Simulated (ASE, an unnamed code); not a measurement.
## Convergence of a linear-scaling basis for C(110) slab, H on the bottom face, stepped (156 atoms)

Aim: test how closely localised support functions follow the reference on C(110) slab, H on the bottom face, stepped (156 atoms), and at what cost. A setting counts as converged where the r.m.s. difference of forces stays under 1 % of the r.m.s. force.

Program: the unnamed code. Level of theory: Kohn-Sham DFT, r2SCAN+D3(BJ), PAW (set soft_2), plane waves. Results are calculated unless marked as measured.

**1. Starting point**

The cell holds 156 atoms: 132 C and 24 H. Its edges and angles: a = 10.089 Å, b = 10.701 Å, c = 17.196 Å, α = 90.0°, β = 90.0°, γ = 90.0°. It derives from C (diamond-structure). Diamond-structure C (a = 3.567 Å), (110) slab of 6 atomic planes, 4 x 3 surface cells, H on the broken bonds of the bottom face, 10 Å of vacuum; the top repeat layer removed from part of the cell (two steps); displaced by a Gaussian of 0.02 Å. Regions: slab, 132 atoms (132 C); hydrogen, 24 atoms (24 H). Vacuum lies along c.

What the set-up can't give: Beside vacuum, support functions can miss their usual error bounds without a warning. The main run has no spin polarisation, so any moments at edges, vacancies or dangling bonds can't form in it. Only the Γ point is sampled, in a cell whose shortest periodic width is 10 Å.

**2. Plane-wave single point**

The first run fixes the reference, at a cutoff of 500 eV.

input.yaml

```yaml
crystal:
  lattice:
    - [10.089, 0.0, 0.0]
    - [0.0, 10.701, 0.0]
    - [0.0, 0.0, 17.19561]
  atoms:
    - { symbol: C, position: [0.87196, 0.17091, 0.34335] }
    - { symbol: C, position: [0.00066, 0.08152, 0.34223] }
    - { symbol: C, position: [0.99597, 0.00215, 0.41602] }
    - { symbol: C, position: [0.87532, 0.25287, 0.41632] }
    - { symbol: C, position: [0.87518, 0.16563, 0.48777] }
    - { symbol: C, position: [1.0e-05, 0.08638, 0.48896] }
    - { symbol: C, position: [0.99995, 0.00031, 0.56119] }
    - { symbol: C, position: [0.87378, 0.24838, 0.56183] }
    - { symbol: C, position: [0.87532, 0.16914, 0.636] }
    - { symbol: C, position: [0.00207, 0.08262, 0.63775] }
    - { symbol: C, position: [0.99739, 0.00211, 0.71003] }
    - { symbol: C, position: [0.12324, 0.17155, 0.34339] }
    - { symbol: C, position: [0.24865, 0.08671, 0.34207] }
    - { symbol: C, position: [0.25011, 0.99884, 0.41627] }
    - { symbol: C, position: [0.12383, 0.25253, 0.4152] }
    - { symbol: C, position: [0.12714, 0.16836, 0.49038] }
    - { symbol: C, position: [0.25106, 0.08197, 0.48935] }
    - { symbol: C, position: [0.24851, 0.99954, 0.56516] }
    - { symbol: C, position: [0.12325, 0.25239, 0.56252] }
    - { symbol: C, position: [0.12288, 0.16747, 0.63728] }
    - { symbol: C, position: [0.24983, 0.08373, 0.63626] }
    - { symbol: C, position: [0.24867, 0.00205, 0.70603] }
    - { symbol: C, position: [0.12724, 0.24926, 0.70889] }
    - { symbol: C, position: [0.87348, 0.50076, 0.34207] }
    - { symbol: C, position: [0.99795, 0.41811, 0.34502] }
    - { symbol: C, position: [0.99698, 0.33653, 0.41494] }
    - { symbol: C, position: [0.87437, 0.58664, 0.41536] }
    - { symbol: C, position: [0.8743, 0.49789, 0.4891] }
    - { symbol: C, position: [0.99922, 0.41702, 0.48762] }
    - { symbol: C, position: [0.99886, 0.33114, 0.56442] }
    - { symbol: C, position: [0.87342, 0.57991, 0.56222] }
    - { symbol: C, position: [0.87267, 0.5031, 0.63609] }
    [... 118 atom lines left out ...]
    - { symbol: H, position: [0.62516, 0.55901, 0.29054] }
    - { symbol: H, position: [0.75144, 0.35955, 0.29104] }
    - { symbol: H, position: [0.37302, 0.89394, 0.29169] }
    - { symbol: H, position: [0.50107, 0.69547, 0.29073] }
    - { symbol: H, position: [0.62676, 0.89277, 0.29185] }
    - { symbol: H, position: [0.74791, 0.6929, 0.2914] }
kpoints:
  mp_grid: { grid: [1, 1, 1] }
hamiltonian:
  xc: r2scan
  dispersion: d3bj
scf:
  occupations: { method: gaussian, width: 0.025 }
output:
  forces: true
  populations: true
  dos:
    method: { smearing: { sigma: 0.08 } }
    de: 0.1
    projected:
      site_lists:
        C: [C]
        H: [H]
        hydrogen: [132, 133, 134, 135, 136, 137, 138, 139, 140, 141, 142, 143, 144, 145, 146, 147, 148, 149, 150, 151, 152, 153, 154, 155]
  eigenvalues: true
  write_density: true
  write_potential: true
  volumetric_format: npy
```

The run is started by

```console
> dft run input.yaml --threads 8 --pin off --max-ram 15872MiB --backend cpu --events-out ev --progress --plain --runs-dir out
```

The log of the run:

```text
Warning: the engine holds no damping parameters fitted to this dispersion correction and functional, so the run takes those fitted to r2scan beside the three-body term, which d3bj leaves out (hamiltonian.dispersion, under Limitations)
Engine: dft, aarch64-unknown-linux-gnu
Pseudopotentials: kind: paw
Pseudopotential: C, paw, valence charge 4, recommended cutoff 500 eV (meta_gga), C.paw
Pseudopotential: H, paw, valence charge 1, recommended cutoff 500 eV (meta_gga), H.paw
[... 6 lines on functional and potentials left out ...]
Crystal: 156 atoms, lattice volume = 1856.479 Å³
Basis set: ecut = 500 eV, 47121 PW (Γ), exchange–correlation on 300×320×512 points (64 copies of the dense FFT grid, shifted against one another)
Bands: 432, of which v1, the nominal top of the filled ones, is band 276 counted from 1 (275 counted from 0)
Symmetry: 1 space group operations
Space group: P1 (ITA 1), of the structure as read, at distance tolerance 1.2e-4 Å
k-points: 1
[... 6 lines on functional and potentials left out ...]
Initial density: superposition of atomic densities (neutral atoms: chi_scale 0, normalization atom), corrected by the library's trained network
Initial wavefunctions: pseudopotential atomic-orbital guess
Functional: x = r2scan, c = r2scan; τ floored in thin density (d = 2e-4 eV/Å³)
SCF iter   1: F=—  HF=-33541.389759 eV  |F-HF|=—  |Δ(HF+E_count)|=         —  Δρ=1.56e-2  dr2=3.50e1  dr2_τ=2.19e1  ethr=1.77e-3  ⟨swp⟩=7.0  Hψ=2257  notcnv=0  defer=125
preconditioner: auto → LDOS  [insulator: Δε(μ)=0.032 eV  Ē_g=16.315 eV  σ=0.025 eV  W_gap=0.63  n_scr=336 (ndim 8)  ℏωp=20.2 eV  f_vac=0.461  D(μ)=59.95/eV (n_scr^D=430)  ε∞_Penn≈2.5  β→1.0]
SCF iter   2: F=—  HF=-33541.729275 eV  |F-HF|=—  |Δ(HF+E_count)|=   3.40e-1  Δρ=7.41e-3  dr2=1.85e0  dr2_τ=2.07e-1  ethr=1.77e-3  ⟨swp⟩=3.0  Hψ=733  notcnv=0  defer=148
SCF iter   3: F=—  HF=-33541.698528 eV  |F-HF|=—  |Δ(HF+E_count)|=   3.07e-2  Δρ=4.44e-3  dr2=9.96e-1  dr2_τ=3.13e-2  ethr=3.35e-4  ⟨swp⟩=2.0  Hψ=691  notcnv=0  defer=148
SCF iter   4: F=—  HF=-33541.583025 eV  |F-HF|=—  |Δ(HF+E_count)|=   1.16e-1  Δρ=3.00e-3  dr2=5.12e-1  dr2_τ=6.72e-3  ethr=1.80e-4  ⟨swp⟩=2.0  Hψ=491  notcnv=0  defer=148
SCF iter   5: F=—  HF=-33541.541819 eV  |F-HF|=—  |Δ(HF+E_count)|=   4.12e-2  Δρ=2.42e-3  dr2=2.84e-1  dr2_τ=1.72e-3  ethr=9.28e-5  ⟨swp⟩=2.0  Hψ=485  notcnv=0  defer=148
SCF iter   6: F=—  HF=-33541.519659 eV  |F-HF|=—  |Δ(HF+E_count)|=   2.22e-2  Δρ=1.72e-3  dr2=1.17e-1  dr2_τ=1.40e-3  ethr=5.15e-5  ⟨swp⟩=3.0  Hψ=527  notcnv=0  defer=148
SCF iter   7: F=—  HF=-33541.512758 eV  |F-HF|=—  |Δ(HF+E_count)|=   6.90e-3  Δρ=9.58e-4  dr2=2.89e-2  dr2_τ=6.97e-4  ethr=2.12e-5  ⟨swp⟩=2.0  Hψ=498  notcnv=0  defer=148
SCF iter   8: F=—  HF=-33541.512007 eV  |F-HF|=—  |Δ(HF+E_count)|=   7.52e-4  Δρ=6.27e-4  dr2=1.26e-2  dr2_τ=1.91e-4  ethr=5.24e-6  ⟨swp⟩=2.0  Hψ=453  notcnv=0  defer=148
SCF iter   9: F=—  HF=-33541.511474 eV  |F-HF|=—  |Δ(HF+E_count)|=   5.33e-4  Δρ=4.31e-4  dr2=6.43e-3  dr2_τ=8.61e-5  ethr=2.28e-6  ⟨swp⟩=2.0  Hψ=471  notcnv=0  defer=148
SCF iter  10: F=—  HF=-33541.511061 eV  |F-HF|=—  |Δ(HF+E_count)|=   4.12e-4  Δρ=2.66e-4  dr2=2.45e-3  dr2_τ=2.72e-5  ethr=1.17e-6  ⟨swp⟩=2.0  Hψ=413  notcnv=0  defer=148
[...]
SCF iter  14: F=—  HF=-33541.511029 eV  |F-HF|=—  |Δ(HF+E_count)|=   3.98e-5  Δρ=5.07e-5  dr2=7.67e-5  dr2_τ=7.74e-7  ethr=2.84e-8  ⟨swp⟩=2.0  Hψ=426  notcnv=0  defer=148
SCF iter  15: F=—  HF=-33541.509171 eV  |F-HF|=—  |Δ(HF+E_count)|=   1.86e-3  Δρ=3.54e-5  dr2=3.81e-5  dr2_τ=3.39e-7  ethr=1.39e-8  ⟨swp⟩=2.0  Hψ=479  notcnv=0  defer=148
SCF iter  16: F=—  HF=-33541.509172 eV  |F-HF|=—  |Δ(HF+E_count)|=   4.28e-7  Δρ=2.12e-5  dr2=1.53e-5  dr2_τ=1.75e-7  ethr=6.90e-9  ⟨swp⟩=3.0  Hψ=558  notcnv=0  defer=148
SCF iter  17: F=—  HF=-33541.509172 eV  |F-HF|=—  |Δ(HF+E_count)|=   1.87e-7  Δρ=1.42e-5  dr2=7.29e-6  dr2_τ=9.40e-8  ethr=2.78e-9  ⟨swp⟩=2.0  Hψ=403  notcnv=0  defer=148
SCF iter  18: F=—  HF=-33541.509172 eV  |F-HF|=—  |Δ(HF+E_count)|=   2.28e-7  Δρ=9.57e-6  dr2=3.25e-6  dr2_τ=4.38e-8  ethr=1.32e-9  ⟨swp⟩=2.0  Hψ=427  notcnv=0  defer=148
SCF iter  19: F=—  HF=-33541.509172 eV  |F-HF|=—  |Δ(HF+E_count)|=   2.30e-7  Δρ=5.95e-6  dr2=1.29e-6  dr2_τ=1.88e-8  ethr=5.89e-10  ⟨swp⟩=2.0  Hψ=519  notcnv=0  defer=148
SCF iter  20: F=—  HF=-33541.509172 eV  |F-HF|=—  |Δ(HF+E_count)|=   1.09e-8  Δρ=3.80e-6  dr2=5.00e-7  dr2_τ=6.43e-9  ethr=2.34e-10  ⟨swp⟩=2.0  Hψ=520  notcnv=0  defer=148
SCF iter  21: F=—  HF=-33541.509172 eV  |F-HF|=—  |Δ(HF+E_count)|=   1.18e-7  Δρ=2.66e-6  dr2=2.50e-7  dr2_τ=2.89e-9  ethr=9.06e-11  ⟨swp⟩=2.0  Hψ=552  notcnv=0  defer=148
SCF iter  22: F=—  HF=-33541.509172 eV  |F-HF|=—  |Δ(HF+E_count)|=   3.79e-8  Δρ=1.86e-6  dr2=1.19e-7  dr2_τ=2.10e-9  ethr=4.54e-11  ⟨swp⟩=2.0  Hψ=554  notcnv=0  defer=148
SCF iter  23: F=-33541.509172 eV  HF=-33541.509172 eV  |F-HF|=5.12e-8  |Δ(HF+E_count)|=   6.26e-9  Δρ=1.23e-6  dr2=4.64e-8  dr2_τ=6.79e-10  ethr=1.81e-11  ⟨swp⟩=32.0  Hψ=5459  notcnv=0
SCF 1 converged in 23 iterations: F = -33541.509172 eV  dr2 = 4.64e-8
  greatest PAW one-centre occupation: 0.687 electrons in one spin orbital (limit 2), on the C atom at site 121 (counted from 0), in its partial waves of l = 0
WARN: The output density's exchange-correlation potential varies sharply where the density is thin. Do not read a vacuum level from v_tot or v_xc, or from such a field of the output density. On a cell that repeats whose density bears no net charge and no dipole along the vacuum's axis use v_es (v_loc + v_h of the components); [...]
SCF converged after 23 iterations
Free energy (F): -33541.509172 eV
Harris-Foulkes:  -33541.509172 eV  (|F-HF|=5.12e-8)
Internal energy: -33541.489765 eV  (E = F + TS)
E sigma→0 (E₀):  -33541.499469 eV
Entropy (-TS):   -0.019407 eV (-0.124 meV/atom)
Fermi energy:    3.097407 eV
--- Per-component energies (eV) ---
  E_band       = -3526.115644
  E_kinetic    = 12300.861886
  E_local      = -246580.676749  (includes V_loc(G=0)·N_el)
  E_nonlocal   = 3512.926810
  E_hartree    = 118292.144366
  E_xc         = -6474.799675
  E_vxc        = -8957.959421  (∫ρ·V_xc dr)
  E_paw        = -13295.538630  (= ΣΔE_a)
  E_vpaw       = -867.675131  (= ΣTr[D̂ρ^β])
  E_aug_tail   = -0.012170  (compensation charges beyond the density's cutoff)
  E_vtau       = 482.147930  (kinetic-family band-sum trace: ∫τ·v_τ [+ j·A + Jᵃ·Aᵃ] dr)
  E_ewald      = 98716.180429
  E_disp       = -9.305899  (pairwise vdW)
  E_core_change = -3.270133  (= ΣΔE_core)
  E_smearing   = -0.019407  (= −TS)
  E_closure    = 0.000000  (closes the sum)
  Σ components = -33541.509172   (vs F -33541.509172, Δ=0.00e0)
--- Forces (eV/Å), atoms counted from 1 ---
  atom   1  C      0.72891014    -3.21886848    -0.11303655
  atom   2  C     -1.13378926     3.39434754     1.47341205
  atom   3  C      1.85176931    -0.24277531    -0.64085334
  atom   4  C     -1.17417262    -0.61413607    -0.70907279
  atom   5  C     -0.43254019     1.03714461     0.79573103
  atom   6  C      0.01032879    -0.90026584    -0.02091413
  atom   7  C      0.14720831    -0.54054735     1.06733125
  atom   8  C      0.00528260     1.04823053     1.15127556
  atom   9  C      0.22551800    -2.17490503    -0.54834083
  atom  10  C     -2.68272133     1.33404184     0.23857559
  atom  11  C      3.11098174    -3.43129878    -1.34075446
  atom  12  C      0.20738346    -3.26750207     0.27771179
  atom  13  C      0.62988300     0.72387833     1.33053206
  atom  14  C     -0.48382201     1.08582991    -0.38750296
[...]
atom 155  H     -0.19347981     0.42315933    -0.78442305
  atom 156  H      0.19222558    -0.28346749    -0.68688304
  max |Σ_I F_I| component: 1.21e-4 eV/Å
--- Band table (eV) ---
  k-point 0: bands = ["-19.5425", "-18.5252", "-18.4505", "-18.4002", [... 416 levels ...], "12.4996", "12.5186", "12.5312", "12.5599", "12.5963", "12.6256", "12.6545", "12.6657", "12.7041", "12.7354", "12.7440", "12.7733"]
--- Löwdin populations: 156 sites ---
  site symbol       q [e]
     0      C      4.1283
     1      C      4.1243
     2      C      3.9751
[...]
155      H      0.8332
  spilling = 0.005883 (of n_electrons = 552.000000)
```

Run time: 75 s. Hardware: 8 threads of Arm Neoverse V1, shared host; peak memory 5 GiB.

The program notes that the exchange-correlation potential is rough where the density is thin. Further notices: dispersion damping borrowed.

The run gave:

| Property | Result |
| --- | --- |
| free energy | -33541.5092 eV |
| free energy per atom | -215.0097 eV/atom |
| SCF cycles | 23 |
| r.m.s. force component | 1.453 eV/Å |
| longest force | 6.193 eV/Å |
| Fermi energy | 3.097 eV |
| levels partly filled by over 2 per cent | 2 |
| spilling of the projection | 0.005883 |

Neighbours are counted within 1.85 Å (C-C), 1.34 Å (C-H).

Length of the force by element and coordination:

```tsv
element	coordination	atoms	mean length of the force (eV/Å)	spread	least	most
C	all	132	2.35	1.35	0.402	6.19
C	2	6	4.87	0.173	4.69	5.14
C	3	18	4.11	1.50	1.79	6.19
C	4	108	1.92	0.882	0.402	4.66
H	all	24	0.781	0.425	0.208	1.77
```

Löwdin charges by element and coordination (they lack the spilled electrons, 0.021 e an atom on average):

```tsv
element	coordination	atoms	mean charge (e)	spread	least	most
C	all	132	-0.0045	0.0569	-0.131	0.0576
C	2	6	-0.017	0.0156	-0.0414	0.0044
C	3	18	-0.0022	0.0247	-0.0375	0.0458
C	4	108	-0.0041	0.0619	-0.131	0.0576
H	all	24	0.160	0.0098	0.137	0.176
```

By region:

```tsv
region	atoms	mean length of the force (eV/Å)
slab	132	2.35
hydrogen	24	0.781
```

States in the cell by windows of 1 eV, zero at the Fermi level; the larger projections on atomic orbitals stand beside the total:

```tsv
from (eV)	to (eV)	total	C p	C s	H s	hydrogen
-10	-9	34.4	26.5	5.5	2.1	2.1
-9	-8	43.3	35.9	5.4	1.8	1.8
-8	-7	39.0	33.2	3.7	1.9	1.9
-7	-6	41.9	36.3	3.0	2.3	2.3
-6	-5	54.3	49.5	2.4	2.1	2.1
-5	-4	44.3	40.9	1.6	1.6	1.6
-4	-3	25.9	24.4	0.6	0.8	0.8
-3	-2	22.2	20.4	0.9	0.7	0.7
-2	-1	15.7	14.2	1.3	0.1	0.1
-1	0	15.7	14.1	1.4	0.0	0.0
0	1	15.3	13.1	1.9	0.0	0.0
1	2	3.7	3.1	0.5	0.0	0.0
2	3	12.5	9.5	1.4	0.6	0.6
3	4	8.0	1.5	1.2	2.3	2.3
4	5	18.5	5.7	3.8	2.5	2.5
```

The curve was stored every 0.100 eV, coarse against its broadening of 0.08 eV, so these counts are rough.

Between -23 and -10 eV lie 216 more states.

The levels nearest the highest filled one (over half full), pooled over k-points and spins:

```tsv
level less the highest filled one (eV)	occupation
-0.705	2
-0.690	2
-0.621	2
-0.180	2
-0.135	2
0	1.61
0.0306	0.387
0.0876	0
0.288	0
0.394	0
0.413	0
0.499	0
```

Planar average of the electrostatic potential energy along the normal, with the Fermi level as zero, after a running mean with a triangular window 4 Å wide at its base:

```tsv
height (Å)	potential energy (eV)
0.0	4.45
0.5	4.21
0.9	4.04
1.5	3.80
2.0	3.56
2.4	3.36
3.0	2.96
3.4	2.40
3.9	1.00
4.4	-1.34
4.8	-3.40
5.4	-6.47
5.9	-9.12
6.3	-10.23
6.9	-11.39
7.3	-11.72
7.8	-11.57
8.3	-11.81
8.7	-11.66
9.3	-11.51
9.8	-11.39
10.2	-10.64
10.7	-9.56
11.2	-8.20
11.7	-5.33
12.2	-2.48
12.6	-0.21
13.2	2.53
13.7	4.17
14.1	4.93
14.6	5.36
15.0	5.33
15.6	5.14
16.1	4.92
16.5	4.74
17.1	4.51
```

Valence density in the cb plane at fractional x = 0.000, with atoms of C and H within 0.2 Å of it. It is the smooth field of the valence electrons, not physical close to the nuclei.

Ten even steps from '0' (0.0 e/Å³) to '9' (1.9 e/Å³), each cell a mean:
```
00000000000011112586211477411257620000000000
00000000000000001232100133100123210000000000
00000000000000000010000011000000000000000000
00000000000000121000121100112100000000000000
00000000000002463101365200256310000000000000
00000000000014886323688422488631000000000000
00000000000148988666888765688765310000000000
00000000000157445888544798644588620000000000
00000000000011112686211487411257520000000000
00000000000000001242100243100123210000000000
00000000000000000111000011000001000000000000
00000000000000121000121000112100000000000000
00000000000001464101365200256310000000000000
00000000000014797423788422588631100000000000
00000000000148989877988766788776410000000000
00000000000146446999644689743578720000000000
00000000000001112585211477411256520000000000
00000000000000001232100133200123210000000000
00000000000000000010000011000000000000000000
00000000000000111000121000011100000000000000
00000000000001453101365200245310000000000000
00000000000014886323688522478631100000000000
00000000000149988767888766788876410000000000
00000000000147546898544798744688730000000000
```
Columns run along c (17.2 Å), rows up along b (10.7 Å). Atoms in or near the plane, at fractional coordinates: C at (0.34, 0.08), C at (0.42, 0.00), C at (0.49, 0.09), C at (0.56, 0.00), C at (0.64, 0.08), C at (0.71, 0.00), C at (0.35, 0.42), C at (0.41, 0.34), C at (0.49, 0.42), C at (0.56, 0.33), C at (0.64, 0.42), C at (0.71, 0.34), C at (0.34, 0.75), C at (0.42, 0.66) and more.

Electrostatic potential energy in the cb plane at fractional x = 0.000, with atoms of C and H within 0.2 Å of it. With pseudopotentials it is smooth inside the atoms' cores, unlike the true potential.

Ten even steps from '0' (-63 eV) to '9' (9 eV), each cell a mean:
```
99999999999988998414898612799841489999999999
99999999999999999878999877899988899999999999
99999999999999999999999999999999999999999999
99999999999999989999988999988999999999999999
99999999999998647898745899855799999999999999
99999999999997103888401788610489999999999999
99999999999965315656523766731565799999999999
99999999999844777202777501677720389999999999
99999999999988998413898512699831489999999999
99999999999999999878999877899987899999999999
99999999999999999999999999999999999999999999
99999999999999989999988999988999999999999999
99999999999998646898756899854799999999999999
99999999999997202788301788600489999999999999
99999999999965314646513765632565799999999999
99999999999854877202777600577720289999999999
99999999999999998414898721689841489999999999
99999999999999999878999877899988899999999999
99999999999999999999999999999999999999999999
99999999999999999999988999999999999999999999
99999999999998657898745899865799999999999999
99999999999997103888401688710389999999999999
99999999999965314646513655731464699999999999
99999999999854777202777500577720289999999999
```
Columns run along c (17.2 Å; values clipped at the 3rd and 97th percentile), rows up along b (10.7 Å). Atoms in or near the plane, at fractional coordinates: C at (0.34, 0.08), C at (0.42, 0.00), C at (0.49, 0.09), C at (0.56, 0.00), C at (0.64, 0.08), C at (0.71, 0.00), C at (0.35, 0.42), C at (0.41, 0.34), C at (0.49, 0.42), C at (0.56, 0.33), C at (0.64, 0.42), C at (0.71, 0.34), C at (0.34, 0.75), C at (0.42, 0.66) and more.

Mean Löwdin charges: C -0.00, H +0.16 e (they miss 0.59 % of the electrons, so they add up to more than the cell's charge). Charges this small depend on the projection, at times even in sign. Within 0.4 eV of the Fermi level the largest share is C p (87 % of the projected weight). The potential slopes across the vacuum by 0.44 eV/Å: the slab bears a dipole, and with periodic images along the normal there is no flat vacuum level to read.

[end of part 1 of 2]

[Logs are printed without paths, hosts, clocks, repeated set-up lines and the standing remarks that a program may print on its own settings, such as how far it seeks lower states.]

[Hosts, paths, dates, database ids (printed as entryN), source tags and the programs' standing remarks are cut or masked in the printed files.]
